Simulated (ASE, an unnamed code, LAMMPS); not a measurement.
# Structural relaxation of zinc-blende GaAs, an end member of the GaAs–GaP series (64 atoms)

How does zinc-blende GaAs, an end member of the GaAs–GaP series (64 atoms) relax, and what do bonds, charges and levels look like afterwards?

Program: the unnamed code. Level of theory: Kohn-Sham DFT, PBE, PAW (set soft_2), plane waves. Results are calculated unless marked as measured.

## (1) The starting structure

The cell holds 64 atoms: 32 Ga and 32 As. Its edges and angles: a = 11.306 Å, b = 11.306 Å, c = 11.306 Å, α = 90.0°, β = 90.0°, γ = 90.0°. It derives from GaAs (zinc-blende), repeated 2×2×2. Zinc-blende GaAs, 2 x 2 x 2 conventional cells, 0 of 32 As sites given to P at random (x = 0.000), lattice by Vegard's rule (a = 5.653 Å); then minimised and run for 3 ps at 300 K (NVT) with a classical potential, last frame taken.

Before any run, some limits are plain. Only the Γ point is sampled in the main run, in a cell whose shortest periodic width is 11 Å.

## (2) Making the structure

A classical potential prepares the built cell, by minimisation and a short run of dynamics.

This step: classical potential: bond-order potential (Murdick et al., Phys. Rev. B 73, 045206 (2006)) (LAMMPS stable Jul 2025 - Update 4).

in.lammps

```
units metal
atom_style atomic
boundary p p p
atom_modify map array
read_data structure.data
comm_modify cutoff 14.7
pair_style bop
pair_coeff * * GaAs.bop.table As Ga
thermo_style custom step temp pe press lx ly lz fmax
thermo 300
min_style cg
minimize 0 1e-4 3000 30000
reset_timestep 0
timestep 0.001
velocity all create 600 525 dist gaussian
fix md all nvt temp 300 300 0.1
run 3000
write_data relaxed.data nocoeff
```

On the command line:

```
$ lmp -in in.lammps -log log.lammps -screen none -nocite
```

Numbers of over 12 decimals in the logs are rounded to 6 here.

The program printed:

```text
LAMMPS (22 Jul 2025 - Update 4)
  64 atoms
   Step          Temp          PotEng         Press            Lx             Ly             Lz            Fmax     
         0   0             -215.63948      4462.773       11.306         11.306         11.306         2.785272e-14 
         1   0             -215.63948      4462.773       11.306         11.306         11.306         8.7499452e-15
1 steps with 64 atoms
Minimization stats:
  Stopping criterion = force tolerance
  Energy initial, next-to-last, final = 
     -215.639475396117  -215.639475396117  -215.639475396117
  Force two-norm initial, final = 1.9183552e-13 4.8630713e-14
  Force max component initial, final = 2.785272e-14 8.7499452e-15
  Iterations, force evaluations = 1 2
   Step          Temp          PotEng         Press            Lx             Ly             Lz            Fmax     
[... 2 lines left out ...]
       600   281.29868     -213.1684       8867.3322      11.306         11.306         11.306         1.9972607    
       900   346.97613     -213.25435      9988.742       11.306         11.306         11.306         1.8014566    
      1200   299.34934     -213.25474      8084.3463      11.306         11.306         11.306         1.3175972    
      1500   373.27144     -213.23177      8204.171       11.306         11.306         11.306         1.4783449    
      1800   365.94279     -213.90965      8938.6333      11.306         11.306         11.306         1.4901787    
      2100   276.53478     -212.55938      8554.5125      11.306         11.306         11.306         1.899202     
      2400   338.67998     -213.44232      8459.9973      11.306         11.306         11.306         1.6218536    
      2700   373.6349      -213.81458      8617.6193      11.306         11.306         11.306         1.2482546    
      3000   272.71527     -212.49432      8893.467       11.306         11.306         11.306         1.9201802    
3000 steps with 64 atoms
```

## (3) Single point at the start

The forces at the start show how far the geometry lies from a minimum of this functional.

input.yaml

```yaml
crystal:
  lattice:
    - [11.306, 0.0, 0.0]
    - [0.0, 11.306, 0.0]
    - [0.0, 0.0, 11.306]
  atoms:
    - { symbol: Ga, position: [0.98805, 0.9902, 0.0004] }
    - { symbol: As, position: [0.10871, 0.11748, 0.12392] }
    - { symbol: Ga, position: [0.99171, 0.24846, 0.24569] }
    - { symbol: As, position: [0.12925, 0.3719, 0.35821] }
    - { symbol: Ga, position: [0.24709, 0.00383, 0.25867] }
    - { symbol: As, position: [0.38398, 0.13419, 0.36958] }
    - { symbol: Ga, position: [0.24187, 0.25131, 0.0101] }
    - { symbol: As, position: [0.37925, 0.37215, 0.11623] }
    - { symbol: Ga, position: [0.00628, 0.0008, 0.4993] }
    - { symbol: As, position: [0.13873, 0.13926, 0.61749] }
    - { symbol: Ga, position: [0.0031, 0.24558, 0.74977] }
    - { symbol: As, position: [0.13449, 0.36817, 0.86881] }
    - { symbol: Ga, position: [0.24471, 0.00825, 0.74036] }
    - { symbol: As, position: [0.36941, 0.12541, 0.87917] }
    - { symbol: Ga, position: [0.26356, 0.25915, 0.50052] }
    - { symbol: As, position: [0.38277, 0.38028, 0.62292] }
    - { symbol: Ga, position: [0.00415, 0.50155, 0.98764] }
    - { symbol: As, position: [0.11418, 0.63034, 0.12357] }
    - { symbol: Ga, position: [0.99596, 0.74496, 0.25735] }
    - { symbol: As, position: [0.12577, 0.86938, 0.3779] }
    - { symbol: Ga, position: [0.2524, 0.50234, 0.2344] }
    - { symbol: As, position: [0.37383, 0.61816, 0.38247] }
    - { symbol: Ga, position: [0.25106, 0.76159, 0.00675] }
    - { symbol: As, position: [0.37348, 0.88815, 0.12823] }
    - { symbol: Ga, position: [0.00278, 0.50048, 0.49088] }
    - { symbol: As, position: [0.122, 0.63433, 0.61449] }
    - { symbol: Ga, position: [0.9969, 0.75919, 0.74191] }
    - { symbol: As, position: [0.12141, 0.87741, 0.86635] }
    - { symbol: Ga, position: [0.24311, 0.5062, 0.74315] }
    - { symbol: As, position: [0.37594, 0.6224, 0.88072] }
    - { symbol: Ga, position: [0.25274, 0.75086, 0.49668] }
    - { symbol: As, position: [0.37256, 0.88081, 0.62589] }
    - { symbol: Ga, position: [0.50322, 0.99722, 0.99771] }
    - { symbol: As, position: [0.63096, 0.1204, 0.12227] }
    - { symbol: Ga, position: [0.51078, 0.23786, 0.2461] }
    - { symbol: As, position: [0.62184, 0.37276, 0.37707] }
    - { symbol: Ga, position: [0.74128, 0.99383, 0.2422] }
    - { symbol: As, position: [0.86931, 0.11322, 0.36819] }
    - { symbol: Ga, position: [0.75498, 0.25099, 0.00628] }
    - { symbol: As, position: [0.87544, 0.37856, 0.12308] }
    - { symbol: Ga, position: [0.50791, 0.00961, 0.4932] }
    - { symbol: As, position: [0.63072, 0.13142, 0.64005] }
    - { symbol: Ga, position: [0.50119, 0.24565, 0.75522] }
    - { symbol: As, position: [0.6255, 0.37033, 0.87596] }
    - { symbol: Ga, position: [0.74687, 0.99944, 0.76047] }
    - { symbol: As, position: [0.88131, 0.11955, 0.88067] }
    - { symbol: Ga, position: [0.75329, 0.24717, 0.50663] }
    - { symbol: As, position: [0.87773, 0.37771, 0.62374] }
    - { symbol: Ga, position: [0.50051, 0.49182, 0.99762] }
    - { symbol: As, position: [0.61385, 0.60922, 0.13063] }
    - { symbol: Ga, position: [0.49679, 0.74939, 0.25517] }
    - { symbol: As, position: [0.62382, 0.8797, 0.37288] }
    - { symbol: Ga, position: [0.73938, 0.49607, 0.24641] }
    - { symbol: As, position: [0.86533, 0.62114, 0.38044] }
    - { symbol: Ga, position: [0.74715, 0.7365, 0.00701] }
    - { symbol: As, position: [0.86519, 0.86185, 0.132] }
    - { symbol: Ga, position: [0.51231, 0.496, 0.50298] }
    - { symbol: As, position: [0.62832, 0.62877, 0.63394] }
    - { symbol: Ga, position: [0.5007, 0.7542, 0.75486] }
    - { symbol: As, position: [0.62562, 0.86224, 0.88717] }
    - { symbol: Ga, position: [0.75228, 0.50882, 0.75219] }
    - { symbol: As, position: [0.88063, 0.6313, 0.87111] }
    - { symbol: Ga, position: [0.7497, 0.7611, 0.50556] }
    - { symbol: As, position: [0.87516, 0.88235, 0.63123] }
kpoints:
  mp_grid: { grid: [1, 1, 1] }
hamiltonian:
  xc: pbe
scf:
  occupations: { method: fermi_dirac, width: 0.025 }
output:
  forces: true
```

On the command line:

```
$ dft run input.yaml --threads 4 --pin off --max-ram 8192MiB --backend cpu --events-out ev --progress --plain --runs-dir out
```

The program printed:

```text
Engine: dft, aarch64-unknown-linux-gnu
Pseudopotentials: kind: paw
Pseudopotential: Ga, paw, valence charge 13, recommended cutoff 420 eV (normal), Ga.paw
Pseudopotential: As, paw, valence charge 15, recommended cutoff 420 eV (normal), As.paw
Functional definition: PBE
  parameter kappa = 0.804
  parameter beta = 0.066725
  exchange = pbe_x(kappa = kappa, mu = beta*pi^2/3)
  correlation = pbe_c(beta = beta)
Crystal: 64 atoms, lattice volume = 1445.197 Å³
Basis set: ecut = 420 eV, 28257 PW (Γ), exchange–correlation on 160×160×160 points (8 copies of the dense FFT grid, shifted against one another)
Bands: 512, of which v1, the nominal top of the filled ones, is band 448 counted from 1 (447 counted from 0)
Symmetry: 1 space group operations
Space group: P1 (ITA 1), of the structure as read, at distance tolerance 1.1e-4 Å
k-points: 1
Non-local potential: Ga, projectors of the file, l = 0: 2, l = 1: 2, l = 2: 3, l = 3: 1
Non-local potential: As, projectors of the file, l = 0: 2, l = 1: 2, l = 2: 3, l = 3: 1
PAW form: soft (Blöchl's): semilocal exchange-correlation on the pseudo side does not see the compensation charge
PAW one-centre angular grid: Ga, 590 points (default); XC on 64 Gauss nodes
PAW one-centre angular grid: As, 590 points (default); XC on 64 Gauss nodes
Initial density: superposition of atomic densities (neutral atoms: chi_scale 0, normalization atom), corrected by the library's trained network
Initial wavefunctions: pseudopotential atomic-orbital guess
Functional: x = pbe(κ = 0.804, μ = 0.219515), c = pbe(β = 0.066725)
SCF iter   1: F=—  HF=-276466.297968 eV  |F-HF|=—  |Δ(HF+E_count)|=         —  Δρ=2.12e-3  dr2=5.12e-2  ethr=1.77e-3  ⟨swp⟩=6.0  Hψ=1825  notcnv=0
preconditioner: auto → Resta (q_TF=auto, 2.519 Å⁻¹)  ε∞=3.9  [insulator: Δε(μ)=0.457 eV  Ē_g=13.870 eV  σ=0.025 eV  W_gap=1.00  n_scr=388 (ndim 8)  ℏωp=23.4 eV  f_vac=0.085  D(μ)=0.02/eV (n_scr^D=0)  ε∞_Penn≈3.9]
SCF iter   2: F=—  HF=-276466.254730 eV  |F-HF|=—  |Δ(HF+E_count)|=   4.32e-2  Δρ=9.17e-4  dr2=1.12e-2  ethr=5.72e-6  ⟨swp⟩=2.0  Hψ=1046  notcnv=0  defer=47
SCF iter   3: F=—  HF=-276466.255585 eV  |F-HF|=—  |Δ(HF+E_count)|=   8.55e-4  Δρ=5.45e-4  dr2=2.63e-3  ethr=1.25e-6  ⟨swp⟩=2.0  Hψ=907  notcnv=0  defer=47
SCF iter   4: F=—  HF=-276466.254046 eV  |F-HF|=—  |Δ(HF+E_count)|=   1.54e-3  Δρ=1.60e-4  dr2=3.95e-4  ethr=2.93e-7  ⟨swp⟩=2.0  Hψ=747  notcnv=0  defer=47
SCF iter   5: F=—  HF=-276466.254219 eV  |F-HF|=—  |Δ(HF+E_count)|=   1.73e-4  Δρ=4.76e-5  dr2=4.52e-5  ethr=4.41e-8  ⟨swp⟩=2.0  Hψ=907  notcnv=0  defer=47
SCF iter   6: F=—  HF=-276466.253413 eV  |F-HF|=—  |Δ(HF+E_count)|=   8.06e-4  Δρ=3.95e-5  dr2=1.29e-5  ethr=5.04e-9  ⟨swp⟩=2.0  Hψ=907  notcnv=0  defer=47
SCF iter   7: F=—  HF=-276466.253421 eV  |F-HF|=—  |Δ(HF+E_count)|=   8.08e-6  Δρ=6.92e-6  dr2=6.43e-7  ethr=1.43e-9  ⟨swp⟩=2.0  Hψ=908  notcnv=0  defer=47
SCF iter   8: F=—  HF=-276466.253423 eV  |F-HF|=—  |Δ(HF+E_count)|=   1.60e-6  Δρ=4.94e-6  dr2=2.13e-7  ethr=1.12e-11  ⟨swp⟩=4.0  Hψ=1860  notcnv=0
SCF iter   9: F=-276466.253423 eV  HF=-276466.253423 eV  |F-HF|=2.71e-8  |Δ(HF+E_count)|=   2.05e-7  Δρ=1.38e-6  dr2=1.59e-8  ethr=1.12e-11  ⟨swp⟩=4.0  Hψ=1693  notcnv=0
SCF 1 converged in 9 iterations: F = -276466.253423 eV  dr2 = 1.59e-8
  greatest PAW one-centre occupation: 0.999 electrons in one spin orbital (limit 2), on the As atom at site 9 (counted from 0), in its partial waves of l = 2
SCF converged after 9 iterations
Free energy (F): -276466.253423 eV
Harris-Foulkes:  -276466.253423 eV  (|F-HF|=2.71e-8)
Internal energy: -276466.253249 eV  (E = F + TS)
E sigma→0 (E₀):  -276466.253336 eV
Entropy (-TS):   -0.000173 eV (-0.003 meV/atom)
Fermi energy:    8.499240 eV
--- Per-component energies (eV) ---
  E_band       = -9939.083188
  E_kinetic    = 7039.209399
  E_local      = -125479.559811  (includes V_loc(G=0)·N_el)
  E_nonlocal   = -7849.067919
  E_hartree    = 63267.270998
  E_xc         = -4748.019058
  E_vxc        = -4397.348101  (∫ρ·V_xc dr)
  E_paw        = -122401.158592  (= ΣΔE_a)
  E_vpaw       = -5786.828944  (= ΣTr[D̂ρ^β])
  E_aug_tail   = -0.003619  (compensation charges beyond the density's cutoff)
  E_ewald      = -86294.924647
  E_smearing   = -0.000173  (= −TS)
  E_closure    = 0.000000  (closes the sum)
  Σ components = -276466.253423   (vs F -276466.253423, Δ=0.00e0)
--- Forces (eV/Å), atoms counted from 1 ---
  atom   1  Ga     0.58103700    -0.85985608     0.28353580
  atom   2  As     0.89078020     0.12078681     0.32144693
  atom   3  Ga     0.00824308    -0.23443197     0.38341275
  atom   4  As     0.00771546     0.12679350     0.82004283
  atom   5  Ga    -0.24711327     0.31500271    -0.34517210
  atom   6  As    -0.95380135    -0.73704380     0.67520238
  atom   7  Ga     0.17116439    -0.76545283    -0.25940509
  atom   8  As    -0.12483979    -0.55035612     1.10453237
  atom   9  Ga    -0.15355272     0.42203688     0.12612098
  atom  10  As    -1.35046223    -0.60631644    -0.21730160
  atom  11  Ga    -0.18927785     0.28383907    -0.20788050
  atom  12  As    -0.74404888     0.57498223     0.17702270
  atom  13  Ga     0.44220620    -0.33766401     0.88487797
  atom  14  As     0.11548721    -0.20925840    -0.03232930
[...]
atom  63  Ga    -0.04106453    -0.52943449    -0.09961691
  atom  64  As    -0.38499748     0.74164567    -0.76181229
  max |Σ_I F_I| component: 2.13e-6 eV/Å
```

Elapsed: 21 s, on 4 threads of Arm Neoverse V2, shared host; peak memory 2.2 GiB.

The column dr2 measures how far the density is from self-consistency, as an energy; F and HF (Harris–Foulkes) agree once it is small.

Numbers from this run:

| Quantity | Value |
| --- | --- |
| free energy | -276466.2534 eV |
| free energy per atom | -4319.7852 eV/atom |
| SCF cycles | 9 |
| r.m.s. force component | 0.5209 eV/Å |
| longest force | 1.548 eV/Å |
| Fermi energy | 8.499 eV |

The r.m.s. force component of 0.52 eV/Å sets the starting point.

Length of the force by element:

```csv
element,coordination,atoms,mean length of the force (eV/Å),spread,least,most
As,all,32,0.908,0.325,0.241,1.55
Ga,all,32,0.780,0.301,0.400,1.54
```

## (4) Cell and atoms relaxed

The cell is relaxed with the atoms, since the starting lattice needn't suit this functional.

input.yaml: that of step 3 with these lines changed.

```diff
@@ -15 +15,5 @@
   forces: true
+relax:
+  f_tol: 0.04
+  max_steps: 150
+  cell: {}
```

The program printed:

```text
[...]
Crystal: 64 atoms, lattice volume = 1445.197 Å³
Basis set: ecut = 420 eV, 28257 PW (Γ), exchange–correlation on 160×160×160 points (8 copies of the dense FFT grid, shifted against one another)
Bands: 538, of which v1, the nominal top of the filled ones, is band 448 counted from 1 (447 counted from 0)
Symmetry: 1 space group operations
[...]
k-points: 1
[...]
SCF iter   1: F=—  HF=-276466.288871 eV  |F-HF|=—  |Δ(HF+E_count)|=         —  Δρ=2.06e-3  dr2=5.04e-2  ethr=1.77e-3  ⟨swp⟩=6.0  Hψ=1797  notcnv=0
[...]
SCF iter   9: F=-276466.253423 eV  HF=-276466.253423 eV  |F-HF|=2.44e-8  |Δ(HF+E_count)|=   6.58e-8  Δρ=1.12e-6  dr2=1.23e-8  ethr=1.12e-11  ⟨swp⟩=4.0  Hψ=1598  notcnv=0
SCF 1 converged in 9 iterations: F = -276466.253423 eV  dr2 = 1.23e-8
[...]
relax step   1: F+E_penalty+E_count = -276466.25342259 eV  Δ(F+E_penalty+E_count) = +0.000e0 eV  max|allowed force component| = 1.473e0 eV/Å  Δτ_max = 0.0000 Å  P = +3.791 GPa  Ω = 1445.197 Å³  (9 SCF iters, dr2 threshold 1.00e-7 eV, accepted)
[...]
relax step   2: F+E_penalty+E_count = -276469.09152134 eV  Δ(F+E_penalty+E_count) = -2.838e0 eV  max|allowed force component| = 4.445e-1 eV/Å  Δτ_max = 0.1943 Å  P = +0.392 GPa  Ω = 1511.726 Å³  energy of the carried Pulay correction = -1.441e-2 eV  (7 SCF iters, dr2 threshold 6.40e-6 eV, accepted)
[...]
relax step   3: F+E_penalty+E_count = -276469.27127523 eV  Δ(F+E_penalty+E_count) = -1.798e-1 eV  max|allowed force component| = 9.596e-3 eV/Å  Δτ_max = 0.0755 Å  P = +0.093 GPa  Ω = 1520.465 Å³  energy of the carried Pulay correction = -1.626e-2 eV  (6 SCF iters, dr2 threshold 6.40e-6 eV, accepted)
[...]
relax step   4: F+E_penalty+E_count = -276469.27211056 eV  Δ(F+E_penalty+E_count) = -8.353e-4 eV  max|allowed force component| = 1.264e-3 eV/Å  Δτ_max = 0.0046 Å  P = +0.021 GPa  Ω = 1523.493 Å³  energy of the carried Pulay correction = -1.690e-2 eV  (6 SCF iters, dr2 threshold 3.27e-8 eV, accepted)
[...]
relax step   5: F+E_penalty+E_count = -276469.28795475 eV  Δ(F+E_penalty+E_count) = -1.584e-2 eV  max|allowed force component| = 1.260e-3 eV/Å  Δτ_max = 0.0000 Å  P = +0.023 GPa  Ω = 1523.493 Å³  stress off target by 2.56e-2 GPa  SCF on the basis re-selected at this cell (its energy is not comparable with the rows above)  (7 SCF iters)
basis re-selected at this cell: Δ(F+E_penalty+E_count) = -1.584e-2 eV, ΔP = +0.002 GPa vs the last step (what re-selecting the basis moved, of the pressure what is left beyond the Pulay correction that the steps carried, after the strain that the cell walked since its last selection, [...]
SCF converged after 7 iterations
Free energy (F): -276469.287955 eV
[...]
Internal energy: -276469.236511 eV  (E = F + TS)
E sigma→0 (E₀):  -276469.262233 eV
Entropy (-TS):   -0.051443 eV (-0.804 meV/atom)
Fermi energy:    7.612702 eV
[...]
--- Forces (eV/Å), atoms counted from 1 ---
  atom   1  Ga     0.00031964     0.00005052     0.00018890
  atom   2  As     0.00033563    -0.00039267    -0.00009138
  atom   3  Ga     0.00019496    -0.00009290     0.00027816
  atom   4  As    -0.00005027     0.00003415     0.00018004
  atom   5  Ga     0.00048366     0.00003620    -0.00012756
  atom   6  As    -0.00012601     0.00036807    -0.00013158
  atom   7  Ga     0.00038958     0.00027691     0.00018937
  atom   8  As    -0.00055267     0.00005490     0.00024868
  atom   9  Ga    -0.00025955     0.00045981     0.00073036
  atom  10  As    -0.00041098     0.00014945     0.00014805
  atom  11  Ga    -0.00017161    -0.00085749    -0.00026596
  atom  12  As    -0.00016637     0.00000815    -0.00013679
  atom  13  Ga     0.00029671    -0.00065168     0.00032999
  atom  14  As    -0.00015920     0.00000328     0.00000266
[...]
atom  63  Ga    -0.00011076    -0.00079205     0.00001635
  atom  64  As    -0.00045176    -0.00011747    -0.00024101
  max |Σ_I F_I| component: 1.90e-7 eV/Å
--- Stress (GPa, compression-positive) ---
        0.023554      -0.001064       0.001815
       -0.001064       0.022383      -0.000770
        0.001815      -0.000770       0.022837
  P = ⅓ Tr σ = 0.0229 GPa (0.229 kbar)
--- Relaxed structure (4 steps of the walk, 4 accepted, 1 SCFs on fresh bases) ---
  F+E_penalty+E_count = -276469.28795475 eV   max|allowed force component| = 1.260e-3 eV/Å   (the final SCF, on the basis selected at the relaxed cell)
  cell:  # Å, volume = 1523.4931 Å³
    - [11.506447, 0.000129161, -0.000290552]
    - [0.000129161, 11.506722, 6.75999328324859e-5]
    - [-0.000290552, 6.75999328324859e-5, 11.506616]
  atoms:
    - { symbol: Ga, position: [0.999989, 1.000001, -1.1772827649655694e-5] }
    - { symbol: As, position: [0.124974, 0.125009, 0.125002] }
    - { symbol: Ga, position: [0.999982, 0.250028, 0.249985] }
    - { symbol: As, position: [0.125011, 0.375011, 0.374977] }
[...]
- { symbol: As, position: [0.875010, 0.875052, 0.624984] }
```

Run time: 100 s. Hardware: 4 threads; peak memory 2.3 GiB; 6.4 min of CPU time.

Relaxation path:

```csv
step,energy less that of the first step (eV),largest force component (eV/Å),pressure (GPa),volume (Å³)
1,0.0000,1.4726,3.79,1445.20
2,-2.8381,0.4445,0.39,1511.73
3,-3.0179,0.0096,0.09,1520.47
4,-3.0187,0.0013,0.02,1523.49
5*,-3.0345,0.0013,0.02,1523.49
```

Relaxation steps marked * repeat the geometry before them on a plane-wave basis chosen anew for their cell, so energy and pressure can jump there.

```csv
cell as run,before,after,change
a (Å),11.306,11.506,+1.8 %
b (Å),11.306,11.507,+1.8 %
c (Å),11.306,11.507,+1.8 %
volume (Å³/atom),22.58,23.80,+5.4 %
```

The atoms that moved most (Å, as changes of fractional coordinates times the final cell):

```csv
atom,dx,dy,dz,length
As10,-0.158,-0.164,0.086,0.243
As50,0.128,0.182,-0.065,0.231
As2,0.187,0.087,0.012,0.207
As56,0.113,0.151,-0.081,0.205
As60,-0.007,0.147,-0.140,0.203
As4,-0.049,0.036,0.193,0.202
As42,-0.066,-0.074,-0.173,0.199
Ga35,-0.124,0.139,0.045,0.192
```

The relaxation changed the energy by -47.4 meV/atom, and atoms moved by 0.14 Å r.m.s., 0.24 Å at most.

[end of part 1 of 3]

[Logs are printed without paths, hosts, clocks, repeated set-up lines and the standing remarks that a program may print on its own settings, such as how far it seeks lower states.]

[Hosts, paths, dates, database ids (printed as entryN), source tags and the programs' standing remarks are cut or masked in the printed files.]
